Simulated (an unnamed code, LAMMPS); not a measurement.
# A ladder of settings on glassy 44SiO2-26Al2O3-15K2O-15CaO (mol %) (91 atoms), part 2 of 2

One fixed geometry of glassy 44SiO2-26Al2O3-15K2O-15CaO (mol %) (91 atoms) is solved on a ladder of settings. A setting counts as converged where the r.m.s. difference of forces stays under 1 % of the r.m.s. force.

unnamed code; Kohn-Sham DFT, PBE, PAW (set soft_2), plane waves.

The cell: 12 Si, 14 Al, 8 K, 4 Ca and 53 O. The quench rate of 25 K/ps is many orders above laboratory rates. The starting topology of bonds comes from the classical model. The Brillouin zone is sampled at Γ only, in a cell whose shortest periodic width is 11 Å.

So far. Step 7 (Functional r2SCAN (500 eV)): Forces differ from the reference by 124 meV/Å r.m.s., 16 % of their size; the pressure by -4.2 GPa and the gap by +0.51 eV. It took 2 min and 9 cycles; the reference's time can't be set against it, since the two runs asked for unlike analyses. Step 8 (Changed: scf.initial_density.chi_scale = 0.1): Forces differ from the reference by 0.015 meV/Å r.m.s., 0.002 % of their size, well within a tolerance of 1 %.

## 10. What the reference run shows

With the settings judged, the reference run is read for its physics.

Length of the force by element:

```
element  coordination  atoms  mean length of the force (eV/Å)  spread  least   most
     Al           all     14                             1.08   0.334  0.225   1.53
     Ca           all      4                            0.814   0.211  0.508   1.10
      K           all      8                            0.410   0.167  0.120  0.611
      O           all     53                             1.42   0.573  0.370   3.29
     Si           all     12                             1.26   0.466  0.441   2.21
```

Intrinsic-atomic-orbital charges by element:

```
element  coordination  atoms  mean charge (e)  spread  least    most
     Al           all     14             1.31  0.0404   1.24    1.40
     Ca           all      4             1.80  0.0199   1.77    1.82
      K           all      8            0.879  0.0137  0.861   0.899
      O           all     53           -0.993  0.0836  -1.22  -0.889
     Si           all     12             1.67  0.0447   1.55    1.71
```

Density of states as counts of states in windows of 1 eV (from the Fermi level), total and the larger projections:

```
from (eV)  to (eV)  total   O p
      -10       -9    9.7   6.8
       -9       -8   15.1  11.3
       -8       -7   23.7  18.3
       -7       -6   29.7  23.6
       -6       -5   50.2  42.0
       -5       -4   55.8  50.0
       -4       -3   66.3  62.0
       -3       -2   50.2  47.9
       -2       -1   11.2  10.8
       -1        1    0.0   0.0
        1        2    2.0   0.1
        2        3    2.9   0.2
        3        4   18.0   0.9
        4        5   35.7   1.6
```

The curve was stored every 0.10 eV, coarse against its broadening of 0.08 eV, so these counts are rough.

Between -26 and -10 eV lie 184 more states.

The stored curve holds about 496 of the 520 electrons; the rest, give or take the few that broadening carries across the Fermi level, lie in deeper levels below its range.

The levels nearest the highest filled one (over half full), pooled over k-points and spins:

```
level less the highest filled one (eV)  occupation
                                -0.365           2
                                -0.332           2
                                -0.207           2
                                -0.109           2
                               -0.0615           2
                                     0           2
                                  3.28           0
                                  4.06           0
                                  4.62           0
                                  4.83           0
                                  5.02           0
                                  5.11           0
```

Valence density in the ac plane at fractional y = 0.387, with atoms of Si and Al and K and Ca and O within 0.2 Å of it. It is the smooth field of the valence electrons, not physical close to the nuclei.

Values in e/Å³, 13 rows by 16 columns, each cell a mean:
```
1.7 0.3 0.6 4.3 2.9 0.3 0.1 0.2 0.5 0.3 0.3 0.4 0.1 0.1 0.3 2.1
0.1 0.1 0.2 0.5 0.4 0.1 0.2 1.5 2.9 0.8 0.4 0.8 0.5 0.1 0.1 0.1
0.1 0.6 1.7 0.8 0.1 0.0 0.1 0.6 1.0 0.2 0.2 0.5 0.5 0.2 0.2 0.1
0.1 1.4 3.7 1.9 0.1 0.0 0.0 0.0 0.0 0.0 0.1 0.2 0.1 0.1 0.2 0.1
0.1 0.3 0.8 0.3 0.1 0.1 0.1 0.1 0.1 0.0 0.2 0.3 0.2 0.1 0.1 0.1
0.7 0.7 0.2 0.1 0.2 0.4 0.3 0.3 0.2 0.1 0.1 0.1 0.3 0.4 0.2 0.2
1.4 1.5 0.3 0.1 0.1 0.3 0.3 0.2 0.3 0.1 0.0 0.2 2.1 4.4 0.8 0.3
0.2 0.4 1.5 1.4 0.3 0.9 1.9 0.5 0.2 0.1 0.0 0.1 1.0 2.0 0.5 0.1
0.1 0.5 4.0 3.8 0.5 1.0 1.9 0.4 0.1 0.1 0.1 0.2 0.2 0.1 0.1 0.1
0.0 0.1 0.6 0.6 0.1 0.1 0.1 0.2 1.2 0.8 0.3 0.3 0.2 0.3 0.4 0.1
0.1 0.2 0.2 0.1 0.0 0.0 0.0 0.3 1.8 1.1 0.1 0.1 0.1 0.3 0.4 0.1
0.3 0.3 0.3 0.2 0.1 0.0 0.0 0.0 0.2 0.1 0.2 0.2 0.1 0.1 0.1 0.3
2.9 0.5 0.5 1.6 1.0 0.1 0.0 0.0 0.1 0.2 0.7 0.8 0.2 0.1 0.4 3.4
```
Columns run along a (10.7 Å), rows up along c (10.7 Å). Atoms in or near the plane, at fractional coordinates: Si at (0.43, 0.51), Si at (0.12, 0.06), Al at (0.81, 0.71), K at (0.15, 0.73), Ca at (0.18, 0.35), O at (0.82, 0.47), O at (0.23, 0.97), O at (0.99, 0.00).

Electrostatic potential energy in the ac plane at fractional y = 0.387, with atoms of Si and Al and K and Ca and O within 0.2 Å of it. With pseudopotentials it is smooth inside the atoms' cores, unlike the true potential.

Ten even steps from '_' (-42 eV) to '@' (11 eV), each cell a mean:
```
::**%%####++____--%%@@%%@@@@@@%%##::____--##@@@@@@@@@@@@++::
%%@@@@@@@@##--::++%%%%%%%%@@%%##**..____::##@@@@@@@@@@@@@@%%
@@@@@@@@@@@@@@%%@@@@%%%%%%%%++::====::::++##%%@@@@@@@@@@@@@@
@@@@@@@@%%@@@@@@@@@@%%@@@@%%==::==######%%%%##%%@@@@@@@@@@@@
@@@@%%**++++##%%@@@@@@@@@@@@%%##%%@@@@@@@@@@%%######%%@@@@@@
@@%%**::__..==##@@@@@@@@@@@@@@@@@@@@@@@@@@%%##********%%@@@@
@@%%**::____--##@@@@@@@@@@@@@@@@@@@@@@@@@@%%****%%##**%%@@@@
@@@@%%++----**%%@@@@@@@@@@@@@@@@@@@@@@@@@@%%****##****%%@@@@
@@@@@@%%%%%%%%@@@@@@@@@@@@@@@@@@@@@@@@@@@@@@%%##****##@@@@@@
@@@@@@@@@@@@@@@@@@@@@@%%##**##%%@@@@@@@@@@@@@@@@%%%%@@@@@@@@
%%####@@@@@@@@@@@@@@##==..__--##@@@@@@@@@@@@@@@@@@@@@@@@%%%%
##--==%%@@@@@@@@@@@@##..______**%%@@@@@@@@@@@@##----##%%%%%%
%%####%%@@%%%%@@@@@@##==____::##@@@@@@@@@@@@@@==____++%%%%%%
@@@@@@%%**++**##%%@@%%**++**##%%@@@@@@@@@@@@@@##----##@@@@@@
@@@@%%++..__..++%%@@**::--##@@@@@@@@@@@@@@@@@@##****##%%@@@@
@@@@##==______--##@@**--==%%@@@@@@@@@@@@@@@@%%****##**##%%@@
@@@@%%**::..::++%%@@@@@@@@@@%%%%%%%%@@@@@@@@##**####**##@@@@
@@@@@@%%##**##%%%%@@@@@@@@%%##++==++##@@@@@@%%##******%%@@@@
@@@@@@@@%%%%%%@@@@@@@@@@@@%%**::..--**%%@@@@@@@@%%%%%%@@@@@@
@@@@@@%%%%%%@@@@@@@@@@@@@@%%**--::==##%%@@@@@@@@@@@@@@@@@@@@
@@%%**++++##%%@@@@@@@@@@@@%%%%######%%@@@@@@@@@@@@@@@@@@@@@@
%%##::____--##@@@@@@@@@@@@@@@@%%%%%%@@@@@@@@@@@@@@%%%%@@@@@@
++++..____..##%%@@@@@@@@@@@@@@@@@@%%%%%%%%@@@@@@%%%%%%%%##++
__====::::==--==##@@@@@@@@@@@@@@%%##****##%%@@@@@@%%%%%%--__
```
Columns run along a (10.7 Å; values clipped at the 3rd and 97th percentile), rows up along c (10.7 Å). Atoms in or near the plane, at fractional coordinates: Si at (0.43, 0.51), Si at (0.12, 0.06), Al at (0.81, 0.71), K at (0.15, 0.73), Ca at (0.18, 0.35), O at (0.82, 0.47), O at (0.23, 0.97), O at (0.99, 0.00).

Mean intrinsic-atomic-orbital charges: Al +1.31, Ca +1.80, K +0.88, O -0.99, Si +1.67 e.

## 11. Distances and neighbours

These statistics describe the geometry on which the runs were made.

Density 2.74 g/cm³, 13.57 Å³ an atom.

Pair distribution functions g(r), in bins of 0.2 Å:

```
r (Å)  total   O-O  O-Al  O-Si   O-K  O-Ca  Al-Al
 1.50   0.86  0.00  0.00  5.65  0.00  0.00   0.00
 1.70   3.10  0.00  9.90  8.66  0.00  0.00   0.00
 1.90   0.38  0.00  2.12  0.00  0.00  0.00   0.00
 2.10   0.06  0.00  0.32  0.00  0.00  0.00   0.00
 2.30   0.24  0.00  0.00  0.00  0.00  4.68   0.00
 2.50   0.71  1.66  0.21  0.00  0.35  1.53   0.00
 2.70   1.85  4.06  0.00  0.00  2.87  2.20   2.05
 2.90   1.07  1.55  0.23  0.09  2.75  0.55   4.67
 3.10   1.03  1.13  0.83  0.08  0.59  0.96   2.16
 3.30   0.99  0.61  0.55  0.36  0.84  0.41   3.25
 3.50   0.90  0.71  1.20  1.19  0.84  0.00   0.40
 3.70   0.98  0.54  1.74  1.14  0.68  1.01   0.76
 3.90   1.05  0.66  1.65  1.96  0.23  0.00   0.96
 4.10   1.12  0.69  1.38  2.02  0.82  1.24   0.60
 4.30   1.11  0.61  1.79  1.54  1.32  1.65   1.35
 4.50   0.93  0.81  1.34  0.68  1.27  1.49   0.24
 4.70   1.08  1.29  0.69  0.81  1.42  1.47   0.45
 4.90   0.94  1.45  0.52  0.61  1.01  0.78   1.26
 5.10   1.06  1.53  0.66  0.74  0.94  1.08   0.76
 5.30   1.10  1.33  0.73  1.02  0.95  0.91   1.95
```

The surroundings of O85, which bears the longest force, nearest first, numbered as they follow in the input and with coordinates relative to it.

```
atom      x      y      z  distance (Å)  intrinsic-atomic-orbital charge (e)     Fx     Fy  Fz (eV/Å)
 O85   0.00   0.00   0.00          0.00                                -1.17   0.84   0.56      -3.13
Si11  -0.27  -0.17   1.51          1.54                                 1.69   0.06   1.34       1.75
Ca37   1.31   1.88  -0.21          2.30                                 1.81  -0.52  -0.12       0.96
 O51   0.67   0.99   2.24          2.54                                -0.98   0.19   0.42      -0.33
 O70   0.48  -1.57   1.99          2.58                                -0.91   0.53  -1.18      -0.26
 K30   1.82  -1.05  -1.58          2.63                                 0.86  -0.14  -0.44       0.33
 K32  -1.51   0.48  -2.11          2.64                                 0.87  -0.06   0.07       0.25
 O48  -1.77  -0.04   2.06          2.72                                -0.89  -0.36  -0.64       0.32
 O45  -0.98   2.83  -0.44          3.03                                -0.99   1.17  -1.38      -1.26
 O77  -1.67  -2.74   0.89          3.33                                -0.94   0.61   0.59       0.24
 O54   0.84   2.20  -2.49          3.43                                -1.08  -0.20  -1.31       1.07
Al24  -0.28  -3.18   1.71          3.62                                 1.40  -1.51   0.22       0.05
 O60   0.42  -3.34  -1.37          3.63                                -1.01   0.37   1.48       0.96
 O47  -3.19  -1.51  -0.87          3.64                                -1.17  -1.06   2.16      -1.24
```

## 12. Summary of results

| Quantity | Value |
| --- | --- |
| free energy per atom | -713.2964 eV/atom |
| pressure | 7.288 GPa |
| r.m.s. force component | 0.786 eV/Å |
| gap (highest filled to lowest empty level) | 3.278 eV |
| wall time of the 6 DFT runs | 12 min |

What this shows: No finished run tests a higher cutoff or a denser k-mesh on its own, so convergence there is open. Of the numerical variants, scf.initial_density.chi_scale = 0.1 (0.002 %) and support functions low (0.10 %) stay within 1 % of the reference; cutoff 300 eV (3.7 %) lies over 1 %. Among the changes of functional, dispersion, potentials or spin set against this reference, functional r2SCAN (500 eV) moves the forces most, by 124 meV/Å r.m.s. (16 %). At 91 atoms the run with support functions low takes roughly 3.9 times the time of plane waves (whose run also made extra analyses, so the like-for-like ratio is larger), in 12 SCF cycles against 9. Differences between support functions and plane waves include what basis error the plane-wave run still has.

Between filled and empty levels lie 3.28 eV (at Γ alone); a semilocal functional tends to put such gaps too low. In a disordered cell it changes from sample to sample, and tail or defect levels can set it.

Caveats: The geometry was minimised with a classical potential after classical dynamics and isn't relaxed at this level: its force components are 0.79 eV/Å r.m.s. The pressure of 7.3 GPa belongs to a cell and atoms that aren't relaxed at this level.

Measured cost of this study's runs, whether or not they are used above (K8Ca4Al14Si12O53, 91 atoms):

| program | run | level | k-mesh | cutoff | hardware | runs | wall time |
| --- | --- | --- | --- | --- | --- | --- | --- |
| unnamed code | SCF and DOS | PBE | 1×1×1 | 420 eV | 4 threads of Arm Neoverse N1, shared host | 2 | 47 to 65 s each |
| unnamed code | SCF and DOS | PBE, low-accuracy support functions | 1×1×1 | 420 eV | 4 threads of Arm Neoverse N1, shared host | 1 | 4.2 min |
| unnamed code | SCF and DOS | PBE | 1×1×1 | 1240 eV | 4 threads of Arm Neoverse N1, shared host | 1 | 3 min |
| unnamed code | SCF and DOS (altered settings) | PBE | 1×1×1 | 300 eV | 4 threads of Arm Neoverse N1, overloaded host | 1 | 72 s |
| unnamed code | SCF and DOS | r2SCAN | 1×1×1 | 500 eV | 4 threads of Arm Neoverse N1, shared host | 1 | 2 min |

[Logs are printed without paths, hosts, clocks, repeated set-up lines and the standing remarks that a program may print on its own settings, such as how far it seeks lower states.]

[Hosts, paths, dates, database ids (printed as entryN), source tags and the programs' standing remarks are cut or masked in the printed files.]
